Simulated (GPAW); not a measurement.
# A Mn chain with a B atom bridging one bond: transmission at several levels, part 2 of 2

Aim: T(E), conductance and thermopower of a Mn chain with a B atom bridging one bond, and what cheaper settings cost in accuracy.

GPAW 26.7.0; GPAW LCAO, PAW setups; Landauer transmission from Green's functions with principal layers (ASE), zero bias.

So far, conductance (G₀): step 2 (double-zeta polarised basis, PBE, GPAW) 1.05; step 3 (basis szp(dzp), PBE, GPAW) 0.964; step 4 (basis sz(dzp), PBE, GPAW) 1.08; step 5 (revPBE) 0.958.

### 8. Temperature 1000, mixing 0.25, mixing history 5

Temperature enters only through the Fermi window. Mixing changes the road to self-consistency, not its end. The mixing history changes the road to self-consistency, not its end.

This step: GPAW LCAO, PAW setups; Landauer transmission from Green's functions with principal layers (ASE), zero bias (GPAW 26.7.0).

Contents of run.py:

```python
import json
import numpy as np
from ase import Atoms
from ase.transport.calculators import TransportCalculator
from gpaw import GPAW, FermiDirac
from gpaw.lcao.tools import get_lcao_hamiltonian
from scipy.linalg import eigh

# The junction with lead layers at both ends, along the third cell vector
device = Atoms(
    ['Mn', 'Mn', 'Mn', 'Mn', 'Mn', 'Mn', 'B', 'Mn', 'Mn', 'Mn', 'Mn', 'Mn', 'Mn'],
    positions=[
        [4.50000, 4.50000, 1.25000],
        [4.50000, 4.50000, 3.75000],
        [4.50000, 4.50000, 6.25000],
        [4.50000, 4.50000, 8.75000],
        [4.50000, 4.50000, 11.25000],
        [4.50000, 4.50000, 13.75000],
        [5.94964, 4.50000, 15.10000],
        [4.50000, 4.50000, 16.45000],
        [4.50000, 4.50000, 18.95000],
        [4.50000, 4.50000, 21.45000],
        [4.50000, 4.50000, 23.95000],
        [4.50000, 4.50000, 26.45000],
        [4.50000, 4.50000, 28.95000]],
    cell=[[9.0, 0.0, 0.0], [0.0, 9.0, 0.0], [0.0, 0.0, 30.2]],
    pbc=True,
    magmoms=[4.0, 4.0, 4.0, 4.0, 4.0, 4.0, 0.0, 4.0, 4.0, 4.0, 4.0, 4.0, 4.0])

# One principal layer of the lead: the first 4 atoms of the device
lead = Atoms(
    ['Mn', 'Mn', 'Mn', 'Mn'],
    positions=[
        [4.50000, 4.50000, 1.25000],
        [4.50000, 4.50000, 3.75000],
        [4.50000, 4.50000, 6.25000],
        [4.50000, 4.50000, 8.75000]],
    cell=[[9.0, 0.0, 0.0], [0.0, 9.0, 0.0], [0.0, 0.0, 10.0]],
    pbc=True,
    magmoms=[4.0, 4.0, 4.0, 4.0])

settings = dict(mode='lcao', basis='dzp', xc='PBE', h=0.18,
                occupations=FermiDirac(0.1), maxiter=250,
                mixer=dict(beta=0.25, nmaxold=5, weight=100.0),
                convergence=dict(density=0.0001))
energies = np.arange(-2, 2 + 1e-9, 0.05)
eta = 0.0001
n1, n2 = 1, 1
# k and -k transmit alike, so half of the mesh across the current serves
mesh = [(i, j) for i in range(n1) for j in range(n2) if (i, j) <= (-i % n1, -j % n2)]
weights = np.array([1 if (i, j) == (-i % n1, -j % n2) else 2 for i, j in mesh]) / (n1 * n2)

# [... helper functions left out ...]
fermi_lead = ground_state(lead, (1, 1, 11), 'lead.txt')
fermi_device = ground_state(device, (1, 1, 3), 'device.txt')
# [... loop over the mesh left out, but for ...]
        # Shift the lead onto the potential of the device's first layer
        shift = ((H[:, 0, 0] - H0[:, 0, 0]) / S0[0, 0]).real.mean()
# [...]
kT = 8.617333e-5 * 1000
bias = [0.1, 0.2, 0.5, 1.0, 1.5, 2.0]
# [... integrals and printing left out ...]
```

Run with:

```console
$ OMP_NUM_THREADS=1 OPENBLAS_NUM_THREADS=1 python run.py
```

What it wrote:

```text
basis functions: device 361, principal layer 116
Fermi level: lead -2.0409 eV, device -2.2276 eV; lead shifted by -0.0058 eV
largest coupling past the next layer 2.53e-07 eV, largest misfit of the first layer 0.107 eV
  E-E_F (eV)   T up        T down      [channel counts left out]
    -2.000    3.2794e+00  7.3222e-03
    -1.950    3.3300e+00  6.4500e-03
    -1.900    3.3599e+00  5.5400e-03
    -1.850    3.3394e+00  4.6147e-03
    -1.800    3.2193e+00  3.6990e-03
    -1.750    2.9779e+00  2.8205e-03
    -1.700    2.6574e+00  2.0099e-03
    -1.650    2.1678e+00  1.2999e-03
    -1.600    1.9622e+00  7.2335e-04
    -1.550    2.1793e+00  3.0828e-04
    -1.500    2.3787e+00  6.9989e-05
    -1.450    2.4567e+00  -7.0479e-08
    -1.400    1.6432e-01  5.3884e-05
    -1.350    7.2681e-01  1.4761e-04
    -1.300    7.9104e-01  1.7689e-04
    -1.250    8.0766e-01  8.6413e-05
[...]
1.650    1.9907e+00  1.6479e+00
     1.700    1.7106e+00  1.6532e+00
     1.750    1.7378e+00  1.5804e+00
     1.800    1.7526e+00  1.3541e+00
     1.850    1.7626e+00  1.0021e+00
     1.900    1.7694e+00  6.3867e-01
     1.950    1.7736e+00  1.0980e-02
     2.000    1.7760e+00  1.5475e-01
conductance at 1000 K: 1.03 G0 a cell; thermopower -35.67 uV/K
current from the zero-bias T(E) at 0.1 V: 7.9673 uA
current from the zero-bias T(E) at 0.2 V: 15.853 uA
current from the zero-bias T(E) at 0.5 V: 38.271 uA
current from the zero-bias T(E) at 1.0 V: 73.114 uA
current from the zero-bias T(E) at 1.5 V: 114.41 uA
current from the zero-bias T(E) at 2.0 V: 162.72 uA
```

The job ended after 13 min (1 thread of Arm Neoverse N1, shared host; peak memory 1.8 GiB).

Numbers from this step:

```yaml
conductance: 1.030 G₀
largest_coupling_past_the_next_principal_layer: 2.53e-7 eV
largest_misfit_of_the_first_principal_layer: 0.1075 eV
shift_that_aligns_the_lead: -0.005787 eV
transmission_at_the_fermi_level_spin_up: 0.8748
transmission_at_the_fermi_level_spin_down: 1.036
```

Each spin. The transmission, zone mean by energy, zero at the Fermi level:

```tsv
energy (eV)	T, spin up	T, spin down
-2.00	3.28	0.00732
-1.90	3.36	0.00554
-1.80	3.22	0.00370
-1.70	2.66	0.00201
-1.55	2.18	3.1e-4
-1.45	2.46	0
-1.35	0.727	1.5e-4
-1.25	0.808	8.6e-5
-1.20	0.810	1.2e-6
-1.15	0.805	3.8e-4
-1.05	0.783	0.00568
-0.90	0.718	0.0250
-0.80	0.649	0.0285
-0.70	0.547	0.0170
-0.60	0.398	0.00159
-0.50	0.198	0.0121
-0.40	0.0172	0.109
-0.25	0.241	0.580
-0.15	0.588	1.80
-0.05	0.810	1.05
0.00	0.875	1.04
0.05	0.919	1.85
0.15	0.968	1.39
0.25	0.989	1.61
0.40	0.998	1.80
0.50	1.82	1.86
0.60	2.08	1.89
0.70	2.09	1.92
0.80	2.13	1.98
0.90	2.17	2.07
1.05	2.24	2.34
1.15	2.27	3.46
1.25	2.30	3.67
1.35	2.31	1.97
1.45	2.29	2.47
1.55	2.22	1.80
1.70	1.71	1.65
1.80	1.75	1.35
1.90	1.77	0.639
2.00	1.78	0.155
```

Not self-consistent under bias; the bias window is split evenly. The current through one cell, from the zero-bias transmission by bias:

```tsv
bias (V)	current through one cell, from the zero-bias transmission (μA)
0.100	7.97
0.200	15.9
0.500	38.3
1.000	73.1
1.500	114
2.000	163
```

Table of transmission of the three most open eigenchannels by energy, zero at the Fermi level:

```tsv
energy (eV)	channel 1 up	channel 2 up	channel 3 up	channel 1 down	channel 2 down	channel 3 down
-2.000	0.996	0.871	0.723	0.00732	5.5e-10	1.8e-10
-1.800	0.982	0.946	0.796	0.00370	5.4e-10	1.8e-10
-1.600	0.961	0.928	0.0741	7.2e-4	5.0e-10	1.8e-10
-1.400	0.164	8.6e-6	7.0e-7	5.4e-5	1.0e-9	1.9e-10
-1.200	0.810	5.3e-10	1.5e-10	1.1e-6	3.8e-8	2.4e-10
-1.000	0.766	5.2e-10	1.5e-10	0.0116	4.0e-10	1.1e-10
-0.800	0.649	5.0e-10	1.4e-10	0.0285	4.1e-10	9.4e-11
-0.600	0.398	4.9e-10	1.4e-10	0.00159	3.6e-10	1.5e-10
-0.400	0.0172	4.7e-10	1.3e-10	0.109	5.0e-10	2.1e-10
-0.200	0.423	4.7e-10	1.3e-10	0.797	5.2e-10	4.7e-10
0.000	0.875	4.5e-10	1.2e-10	0.893	0.0965	0.0465
0.200	0.980	4.4e-10	1.2e-10	0.908	0.462	0.109
0.400	0.998	1.7e-8	2.0e-9	0.978	0.534	0.277
0.600	0.996	0.992	0.0925	0.997	0.546	0.340
0.800	0.990	0.890	0.246	0.998	0.573	0.410
1.000	0.982	0.846	0.389	0.996	0.622	0.546
1.200	0.975	0.825	0.491	0.992	0.823	0.726
1.400	0.964	0.821	0.521	0.938	0.808	0.262
1.600	0.936	0.823	0.376	0.963	0.874	0.689
1.800	0.935	0.817	2.9e-9	0.768	0.586	3.8e-10
2.000	0.975	0.801	3.3e-10	0.155	3.5e-9	3.9e-10
```

With these changes, and at 1000 K in place of 300 K, the conductance is 1.03 G₀ against 1.05 in the dzp run; T at the Fermi level, which temperature doesn't enter, is 0.955 against 0.956.

### 9. Another change of settings

A last run, with other settings again.

Edit run.py of step 8 so:

```diff
@@ -29,17 +29,15 @@
 
-# One principal layer of the lead: the first 4 atoms of the device
+# One principal layer of the lead: the first 2 atoms of the device
 lead = Atoms(
-    ['Mn', 'Mn', 'Mn', 'Mn'],
+    ['Mn', 'Mn'],
     positions=[
         [4.50000, 4.50000, 1.25000],
-        [4.50000, 4.50000, 3.75000],
-        [4.50000, 4.50000, 6.25000],
-        [4.50000, 4.50000, 8.75000]],
-    cell=[[9.0, 0.0, 0.0], [0.0, 9.0, 0.0], [0.0, 0.0, 10.0]],
+        [4.50000, 4.50000, 3.75000]],
+    cell=[[9.0, 0.0, 0.0], [0.0, 9.0, 0.0], [0.0, 0.0, 5.0]],
     pbc=True,
-    magmoms=[4.0, 4.0, 4.0, 4.0])
+    magmoms=[4.0, 4.0])
 
 settings = dict(mode='lcao', basis='dzp', xc='PBE', h=0.18,
-                occupations=FermiDirac(0.1), maxiter=250,
-                mixer=dict(beta=0.25, nmaxold=5, weight=100.0),
+                occupations=FermiDirac(0.1), maxiter=60,
+                mixer=dict(beta=0.05, nmaxold=8, weight=100.0),
                 convergence=dict(density=0.0001))
@@ -59,3 +57,3 @@
 # [...]
-kT = 8.617333e-5 * 1000
+kT = 8.617333e-5 * 300
 bias = [0.1, 0.2, 0.5, 1.0, 1.5, 2.0]
```

What it wrote:

```text
basis functions: device 361, principal layer 58
Fermi level: lead -2.0502 eV, device -2.2276 eV; lead shifted by -0.0077 eV
largest coupling past the next layer 1.99e-01 eV, largest misfit of the first layer 0.022 eV
  E-E_F (eV)   T up        T down      [channel counts left out]
    -2.000    3.3062e+00  1.3233e-02
    -1.950    3.3418e+00  1.2015e-02
    -1.900    3.1765e+00  1.0768e-02
    -1.850    3.3378e+00  9.5114e-03
    -1.800    3.2461e+00  8.2675e-03
    -1.750    3.0125e+00  7.0638e-03
    -1.700    2.6881e+00  5.9349e-03
    -1.650    2.2126e+00  4.9234e-03
    -1.600    1.9938e+00  4.0746e-03
    -1.550    2.1996e+00  3.4269e-03
    -1.500    2.3890e+00  2.9958e-03
    -1.450    2.4739e+00  2.7576e-03
    -1.400    2.2727e-01  2.6427e-03
    -1.350    7.7380e-01  2.5443e-03
    -1.300    7.7294e-01  2.3335e-03
    -1.250    6.8821e-01  1.5854e-03
[...]
1.650    2.0055e+00  1.6741e+00
     1.700    1.9003e+00  1.6684e+00
     1.750    1.7589e+00  1.5892e+00
     1.800    1.7697e+00  1.3668e+00
     1.850    1.7853e+00  1.0121e+00
     1.900    1.7970e+00  6.3316e-01
     1.950    1.8059e+00  4.7750e-03
     2.000    1.8127e+00  1.6874e-01
conductance at 300 K: 0.91701 G0 a cell; thermopower -6.573 uV/K
current from the zero-bias T(E) at 0.1 V: 7.1623 uA
current from the zero-bias T(E) at 0.2 V: 14.492 uA
current from the zero-bias T(E) at 0.5 V: 32.033 uA
current from the zero-bias T(E) at 1.0 V: 53.431 uA
current from the zero-bias T(E) at 1.5 V: 90.492 uA
current from the zero-bias T(E) at 2.0 V: 128.48 uA
```

Wall time 9.3 min (1 thread); peak memory 1.9 GiB.

The run finished. A setting was moved off its sound value on purpose, so it serves as a test and not as the result.

The fault put into the input: a principal layer shorter than the orbitals' reach (n_lead = 2 and period = 5.0).

The two runs compared:

```tsv
quantity	this run	sound run	difference
conductance (G₀)	0.91701	1.0522	-0.135
largest coupling past the next principal layer (eV)	0.19900	2.530e-7	0.199
largest misfit of the first principal layer (eV)	0.022321	0.10689	-0.0846
shift that aligns the lead (eV)	-0.0076665	-0.0053699	-0.00230
basis functions of a principal layer	58	116	-58
transmission at the Fermi level, spin up	0.89914	0.87359	0.0256
transmission at the Fermi level, spin down	0.87303	1.0378	-0.165
```

One result that differs is the largest misfit of the first principal layer, 0.0223 eV against 0.107 eV.

### 10. What came out

- conductance: 1.05 G₀
- transmission at the Fermi level, mean of the spins: 0.956

What this shows: In the dzp basis the junction conducts 1.05 G₀ at 300 K, with T = 0.956 as the mean of the two spins at the Fermi level; the sz basis reaches that conductance within 10 %. The conductance differs from T at the Fermi level because it averages T(E) over the thermal window, about 0.09 eV wide, in which T changes. Measured against the first run (dzp), the nearest curve is that of dzp-revPBE (r.m.s. 0.35) and the farthest that of szp (0.90). Over the compared runs wall time goes from 289 s (sz) to 634 s (dzp-revPBE), on a shared host. The geometry was built from estimated bond lengths and not relaxed, so the numbers describe this model structure. The moments started parallel, and no other order was tried; chains of Cr or Mn atoms, among others, may prefer antiparallel neighbours. An evenly spaced straight chain is an idealisation: free chains tend to dimerise, zigzag or, where a band edge lies near the Fermi level, turn magnetic. The currents use the zero-bias T(E) throughout, which holds only while the bias is small against the distance to the nearest feature. One magnetic start was tried; another order may lie lower. Within about eight thermal energies of the Fermi level ln T(E) bends sharply from one computed energy to the next, or the lead's channel count changes, so the thermal averages, above all the thermopower, rest on an interpolation that may be rough.

[Logs are printed without paths, hosts, clocks, repeated set-up lines and the standing remarks that a program may print on its own settings, such as how far it seeks lower states.]

[Hosts, paths, dates, database ids (printed as entryN), source tags and the programs' standing remarks are cut or masked in the printed files.]
